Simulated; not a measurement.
# Doped leads and a thin layer: GaN/AlN, part 4 of 4

Wanted: conductance against doping for GaN/AlN. The lead is GaN wurtzite(0001) and the layer set into it AlN wurtzite(0001), on a common net of side 3.22 Å (+0.0 % and +2.9 % against typed lattice constants near PBE's). Layer spacings come from each crystal relaxed along the normal on that net, and the joins take bond lengths estimated from both crystals. The first steps treat the bulk crystals alone.

PBE DFT, plane waves, PAW files (the session's first sound run).

So far, transmission at the Fermi level (a spin, zone mean): step 6 (conductance between doped leads, carrier density 2e21 holes …) 0.0413; step 7 (carrier density 5e20 holes a cm³) 0.00378. Also channels of the lower lead: step 6 0.141; step 7 0.0440.

## (10) A check of the settings

This step: PBE DFT, plane waves, PAW files; ballistic transmission by layer matching, the first crystal as both leads; changed: output.transmission.kmesh = [18, 18].

This run repeats an earlier one, its twin (the doped run, GaN 24 / AlN 8), with one setting changed (output.transmission.kmesh; files written aside). It is meant to test whether the mesh across the current is converged. Where the input is shown as a difference, that is against the step before, not the twin.

Input file input.yaml:

```yaml
crystal:
  lattice:
    - [3.22, 0.0, 0.0]
    - [-1.61, 2.7886018002, 0.0]
    - [0.0, 0.0, 41.3123235446]
  atoms:
    - { symbol: "N", position: [0.3333333333, 0.6666666667, 0.0] }
    - { symbol: Ga, position: [0.6666666667, 0.3333333333, 0.0156154257] }
    - { symbol: "N", position: [0.6666666667, 0.3333333333, 0.0634361088] }
    - { symbol: Ga, position: [0.3333333333, 0.6666666667, 0.0790515345] }
    - { symbol: "N", position: [0.3333333333, 0.6666666667, 0.1268722175] }
    - { symbol: Ga, position: [0.6666666667, 0.3333333333, 0.1424876432] }
    - { symbol: "N", position: [0.6666666667, 0.3333333333, 0.1903083263] }
    - { symbol: Ga, position: [0.3333333333, 0.6666666667, 0.205923752] }
    - { symbol: "N", position: [0.3333333333, 0.6666666667, 0.253744435] }
    - { symbol: Ga, position: [0.6666666667, 0.3333333333, 0.2693598607] }
    - { symbol: "N", position: [0.6666666667, 0.3333333333, 0.3171805438] }
    - { symbol: Ga, position: [0.3333333333, 0.6666666667, 0.3327959695] }
    - { symbol: "N", position: [0.3333333333, 0.6666666667, 0.3806166525] }
    - { symbol: Ga, position: [0.6666666667, 0.3333333333, 0.3962320783] }
    - { symbol: "N", position: [0.6666666667, 0.3333333333, 0.4440527613] }
    - { symbol: Ga, position: [0.3333333333, 0.6666666667, 0.459668187] }
    - { symbol: "N", position: [0.3333333333, 0.6666666667, 0.5074888701] }
    - { symbol: Ga, position: [0.6666666667, 0.3333333333, 0.5231042958] }
    - { symbol: "N", position: [0.6666666667, 0.3333333333, 0.5709249788] }
    - { symbol: Ga, position: [0.3333333333, 0.6666666667, 0.5865404045] }
    - { symbol: "N", position: [0.3333333333, 0.6666666667, 0.6343610876] }
    - { symbol: Ga, position: [0.6666666667, 0.3333333333, 0.6499765133] }
    - { symbol: "N", position: [0.6666666667, 0.3333333333, 0.6977971963] }
    - { symbol: Ga, position: [0.3333333333, 0.6666666667, 0.713412622] }
    - { symbol: "N", position: [0.3333333333, 0.6666666667, 0.7606921561] }
    - { symbol: Al, position: [0.6666666667, 0.3333333333, 0.7738875032] }
    - { symbol: "N", position: [0.6666666667, 0.3333333333, 0.8203838299] }
    - { symbol: Al, position: [0.3333333333, 0.6666666667, 0.833579177] }
    - { symbol: "N", position: [0.3333333333, 0.6666666667, 0.8800755036] }
    - { symbol: Al, position: [0.6666666667, 0.3333333333, 0.8932708507] }
    - { symbol: "N", position: [0.6666666667, 0.3333333333, 0.9397671773] }
    - { symbol: Al, position: [0.3333333333, 0.6666666667, 0.9529625244] }
total_charge: 0.74191
kpoints:
  mp_grid: { grid: [18, 18, 3] }
scf:
  occupations: { method: fermi_dirac, width: 0.02585 }
  max_iter: 120
hamiltonian:
  xc: pbe
output:
  eigenvalues: true
  transmission: { leads: [[10, 14]], kmesh: [18, 18] }
  write_potential: true
  write_density: true
  volumetric_format: npy
```

Command:

```bash
> dft run input.yaml --threads 4 --pin off --max-ram 16384MiB --backend cpu --events-out ev --progress --plain --runs-dir out
```

Numbers of over 12 decimals in the logs are rounded to 6 here.

The log of the run:

```text
Engine: dft, aarch64-unknown-linux-gnu
Pseudopotentials: kind: paw
Pseudopotential: N, paw, valence charge 5, recommended cutoff 420 eV (normal), N.paw
Pseudopotential: Ga, paw, valence charge 13, recommended cutoff 420 eV (normal), Ga.paw
Pseudopotential: Al, paw, valence charge 3, recommended cutoff 420 eV (normal), Al.paw
Functional definition: PBE
  parameter kappa = 0.804
  parameter beta = 0.066725
  exchange = pbe_x(kappa = kappa, mu = beta*pi^2/3)
  correlation = pbe_c(beta = beta)
Crystal: 32 atoms, lattice volume = 370.956 Å³
Basis set: ecut = 420 eV, 7375 PW (Γ)
Bands: 156, of which v1, the nominal top of the filled ones, is band 124 counted from 1 (123 counted from 0)
Symmetry: 6 space group operations
Space group: P3m1 (ITA 156), of the structure as read, at distance tolerance 7.2e-5 Å
k-points: 101 of 972 (time reversal used)
Non-local potential: N, projectors of the file, l = 0: 2, l = 1: 2, l = 2: 1
Non-local potential: Ga, projectors of the file, l = 0: 2, l = 1: 2, l = 2: 3, l = 3: 1
Non-local potential: Al, projectors of the file, l = 0: 2, l = 1: 2, l = 2: 1
PAW form: soft (Blöchl's): semilocal exchange-correlation on the pseudo side does not see the compensation charge
PAW one-centre angular grid: N, 110 points (default); XC on 64 Gauss nodes
PAW one-centre angular grid: Ga, 590 points (default); XC on 64 Gauss nodes
PAW one-centre angular grid: Al, 110 points (default); XC on 64 Gauss nodes
Initial density: superposition of atomic densities (neutral atoms scaled as one to the charged cell's electrons: chi_scale 0, normalization atom), corrected by the library's trained network
Initial wavefunctions: pseudopotential atomic-orbital guess
Functional: x = pbe(κ = 0.804, μ = 0.219515), c = pbe(β = 0.066725)
SCF iter   1: F=—  HF=-53732.053693 eV  |F-HF|=—  |Δ(HF+E_count)|=         —  Δρ=1.05e-1  dr2=3.90e3  ethr=1.77e-3  ⟨swp⟩=6.0  Hψ=58995  notcnv=0  defer=1040
preconditioner: auto → Kerker (q_TF=auto, 2.550 Å⁻¹)  [metal: Δε(μ)=0.003 eV  Ē_g=15.973 eV  σ=0.026 eV  W_gap=0.03  n_scr=122 (ndim 8)  ℏωp=30.3 eV  f_vac=0.002  D(μ)=10.24/eV (n_scr^D=28)]
SCF iter   2: F=—  HF=-53723.452809 eV  |F-HF|=—  |Δ(HF+E_count)|=    8.60e0  Δρ=3.50e-2  dr2=7.35e2  ethr=1.77e-3  ⟨swp⟩=2.2  Hψ=24266  notcnv=0  defer=2270
SCF iter   3: F=—  HF=-53721.410830 eV  |F-HF|=—  |Δ(HF+E_count)|=    2.04e0  Δρ=1.49e-2  dr2=1.02e2  ethr=1.77e-3  ⟨swp⟩=2.0  Hψ=29020  notcnv=0  defer=2361
SCF iter   4: F=—  HF=-53720.662607 eV  |F-HF|=—  |Δ(HF+E_count)|=   7.48e-1  Δρ=1.09e-2  dr2=6.40e1  ethr=1.77e-3  ⟨swp⟩=2.0  Hψ=29459  notcnv=0  defer=2523
SCF iter   5: F=—  HF=-53719.972896 eV  |F-HF|=—  |Δ(HF+E_count)|=   6.90e-1  Δρ=9.91e-3  dr2=3.66e1  ethr=1.77e-3  ⟨swp⟩=1.7  Hψ=14132  notcnv=0  defer=2535
SCF iter   6: F=—  HF=-53719.540820 eV  |F-HF|=—  |Δ(HF+E_count)|=   4.32e-1  Δρ=6.68e-3  dr2=2.34e1  ethr=1.77e-3  ⟨swp⟩=1.1  Hψ=17567  notcnv=0  defer=2525
Error: SIGTERM received: cancelled by the caller after 6 completed SCF iterations
```

Run time: 2.4 min. Hardware: 4 threads of Arm Neoverse V1, shared host; peak memory 4.2 GiB.

Residual by cycle:

cycle, log10 residual and a bar from the least value:
```
        1        3.6 ##############################
        2        2.9 ####################
        3        2.0 #########
        4        1.8 ######
        5        1.6 ###
        6        1.4
```

The run was cut off at its time limit.

After 6 cycles the residual stands at 23.

The program's message: “Error: SIGTERM received: cancelled by the caller after 6 completed SCF iterations”

## (11) Outcome

```
conductance, 2e21 holes a cm³ : 3.5e13 S/m²
conductance, 5e20 holes a cm³ : 5.6e12 S/m²
conductance, 2e20 holes a cm³ : 9.0e10 S/m²
```

From 2e20 holes a cm³ to 2e21 holes a cm³ the conductance goes from 9.0e10 S/m² to 3.5e13 S/m², as the density to the power ln(392) / ln(10) = 2.59. The lead's own ballistic conductance grows with the power 0.77, on the same typed meshes. Against the lead's own ballistic conductance the layer passes 0.42 % at the lowest density and 28 % at the highest. The program's largest error estimate on these conductances is 474 %, from the leads' potential steps, in the run that gave 9.0e10 S/m², so that value may be off by a large factor, and what is derived from it shares the doubt. In 1 of these 3 runs a lead's potential steps by more than 25 meV, which the program flags as too much. The densities are means over the cell: the compensating background is uniform, while the carriers settle where the band edge favours them, so the layer is left charged and its barrier shifts with the density. The mesh is typed, not refined.

[Logs are printed without paths, hosts, clocks, repeated set-up lines and the standing remarks that a program may print on its own settings, such as how far it seeks lower states.]

[Hosts, paths, dates, database ids (printed as entryN), source tags and the programs' standing remarks are cut or masked in the printed files.]
